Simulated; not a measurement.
## H-type WSe2 bilayer (3R stacking): gap against applied field, fitted and tested on a withheld row

System: H-type WSe2 bilayer (3R stacking), 4 Se and 2 W in the cell. Cell as run: a = 3.284, b = 3.284, c = 27.766 Å, angles 90.0, 90.0, 120.0°, 6 atoms. From the study “H-type WSe2 bilayer (3R stacking) in a perpendicular field”.

Method: plane-wave DFT, PBE-D3(BJ), built-in PAW; response to a field along the normal, atoms held. The program's warnings: xc potential rough in thin density. Semilocal functionals give gaps that are too small, and excitons are not included. Spin-orbit coupling is left out, which matters for the bands of elements this heavy.

The smaller of the gaps on the path and on the k-mesh, counted as 0 under 0.03 eV.

The table, with one value held back:

```
applied field (V/Å)  gap (eV)
               -0.4         ?
               -0.3    1.2216
               -0.2    1.2537
               -0.1    1.2780
              -0.05    1.2870
                  0    1.2937
               0.05    1.2980
                0.1    1.2998
                0.2    1.2959
                0.3    1.2821
                0.4    1.2593
```

**Question.** Choose a law, fit it, and give the withheld gap (applied field = -0.4 V/Å).

**Law.** A field shifts band edges to first order where they sit on different layers and to second order through mixing, so the gap is fitted as a parabola in the field. In symbols, E_g = c0 + c1 F + c2 F², with gap in eV.

**Fit.** Least squares on 10 rows gives c0 = 1.29367, c1 = 0.102404 and c2 = -0.468734.

```
applied field (V/Å)  computed      fit  computed − fit
               -0.3    1.2216  1.22076         0.00084
               -0.2    1.2537  1.25444        -0.00074
               -0.1    1.2780  1.27874        -0.00074
              -0.05    1.2870  1.28738        -0.00038
                  0    1.2937  1.29367         0.00003
               0.05    1.2980  1.29762         0.00038
                0.1    1.2998  1.29922         0.00058
                0.2    1.2959  1.29540         0.00050
                0.3    1.2821  1.28221        -0.00011
                0.4    1.2593  1.25963        -0.00033
```

The linear term is 0.102 eV per V/Å and the quadratic one -0.469 eV per (V/Å)².

**Prediction.** At applied field = -0.4 V/Å the law predicts 1.17771 eV. The computed value is 1.1815 eV, 0.00379 above the prediction (0.3 % of it). The row lies beyond the fitted rows, so this is an extrapolation. The miss is 7.2 times the rms residual of the fit, 0.00053.

So the prediction fails: the law follows the fitted rows but not this one.

Wall times in the study that this comes from, which may hold more runs than are used here (PBE-D3(BJ), WSe2, 6 atoms, k-mesh 18×18×1, cutoff 420 eV), all on 4 threads of Arm Neoverse V1, shared host:

| run | runs | wall time |
| --- | --- | --- |
| SCF, bands and DOS | 1 | 33 s |
| SCF and bands | 10 | 33 to 36 s each |

[Logs are printed without paths, hosts, clocks, repeated set-up lines and the standing remarks that a program may print on its own settings, such as how far it seeks lower states.]

[Hosts, paths, dates, database ids (printed as entryN), source tags and the programs' standing remarks are cut or masked in the printed files.]

[Maps of the electrostatic potential energy from the program leave out the sawtooth potential of an applied field or a dipole correction, so their vacuum need not be flat; planar profiles and work functions include it.]
